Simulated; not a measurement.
## Ca on Ti(0001): change of the work function: the clean slab

Plane-wave DFT, PBE, built-in PAW.

The input, input.yaml:

```yaml
crystal:
  lattice:
    - [2.95, 0.0, 0.0]
    - [1.475, 2.5547749412, 0.0]
    - [0.0, 0.0, 25.0269]
  atoms:
    - { symbol: Ti, position: [0.6666666667, 0.6666666667, 0.3596130564] }
    - { symbol: Ti, position: [0.0, 0.0, 0.4532043521] }
    - { symbol: Ti, position: [0.6666666667, 0.6666666667, 0.5467956479] }
    - { symbol: Ti, position: [0.0, 0.0, 0.6403869436] }
kpoints:
  mp_grid: { grid: [12, 12, 1] }
hamiltonian:
  xc: pbe
scf:
  occupations: { method: fermi_dirac, width: 0.1 }
  convergence: { dr2_threshold: 1.0e-08 }
efield:
  axis: 3
  dipole_correction: true
  ramp_position: 0.97
  ramp_width: 0.06
relax:
  f_tol: 0.02
  max_steps: 60
  constraints: [{ sites: [0, 1] }]
output:
  write_potential: true
  write_density: true
  volumetric_format: npy
```

On the command line:

```sh
> dft run input.yaml --threads 2 --pin off --max-ram 3072MiB --backend cpu --events-out ev --progress --plain --runs-dir out
```

Before running it: what should come out for the work function, upper face; work function, lower face; and electron's electrostatic potential energy less the Fermi level against z?

In the vacuum the potential turns flat, and its height over the Fermi level, 4.42 eV, is the work function of the face beside that plateau.

Forces are held to the 6 operations that the run works with; a distortion that breaks them can't arise in this run.

Step by step:

```tsv
step	energy less that of the first step (eV)	largest force component (eV/Å)
1	0.0000	0.6136
2	-0.0393	0.4318
3	-0.0561	0.0119
```

The atoms that moved most (Å):

```tsv
atom	dx	dy	dz	length
Ti4	0.000	0.000	-0.106	0.106
Ti3	0.000	0.000	0.068	0.068
```

Numbers from this step:

- work function, upper face: 4.373 eV
- work function, lower face: 4.423 eV
- dipole along the normal: 0.002103 e·Å
- step between the vacuum levels: -0.05049 eV

Running mean over 2.342 Å of the planar mean; the ramp of the sawtooth is left out. Electron's electrostatic potential energy less the Fermi level against z:

z (Å), electron's electrostatic potential energy less the Fermi level (eV) and a bar from the least value:
```
      3.5       4.42 ##############################
      4.0       4.42 ##############################
      4.5       4.42 ##############################
      5.0       4.40 ##############################
      5.5       4.36 ##############################
      6.0       4.24 ##############################
      6.5       3.89 #############################
      7.0       2.89 ##########################
      7.5       0.39 ####################
      8.0      -3.13 ###########
      8.5      -5.88 ####
      9.0      -6.74 ##
      9.5      -6.71 ##
     10.0      -6.59 ###
     10.5      -6.56 ###
     11.0      -6.58 ###
     11.5      -6.56 ###
     12.0      -6.38 ###
     12.5      -6.24 ####
     13.0      -6.32 ###
     13.5      -6.57 ###
     14.0      -6.94 ##
     14.5      -7.53 
     15.0      -7.68 
     15.5      -7.32 #
     16.0      -6.81 ##
     16.5      -5.57 #####
     17.0      -2.61 #############
     17.5       0.85 #####################
     18.0       3.07 ###########################
     18.5       3.92 #############################
     19.0       4.22 #############################
     19.5       4.32 ##############################
     20.0       4.36 ##############################
     20.5       4.37 ##############################
     21.0       4.37 ##############################
     21.5       4.37 ##############################
```

Measured cost of this study's runs, whether or not they are used above (PBE, cutoff 420 eV), all on 2 threads of Arm Neoverse V1, shared host:

| run | formula | atoms | k-mesh | wall time |
| --- | --- | --- | --- | --- |
| relaxation of atoms | Ti | 4 | 12×12×1 | 20 s |
| relaxation of atoms and DOS | CaTi16 | 17 | 6×6×1 | 4.2 min |

[Logs are printed without paths, hosts, clocks, repeated set-up lines and the standing remarks that a program may print on its own settings, such as how far it seeks lower states.]

[Hosts, paths, dates, database ids (printed as entryN), source tags and the programs' standing remarks are cut or masked in the printed files.]

[Maps of the electrostatic potential energy from the program leave out the sawtooth potential of an applied field or a dipole correction, so their vacuum need not be flat; planar profiles and work functions include it.]
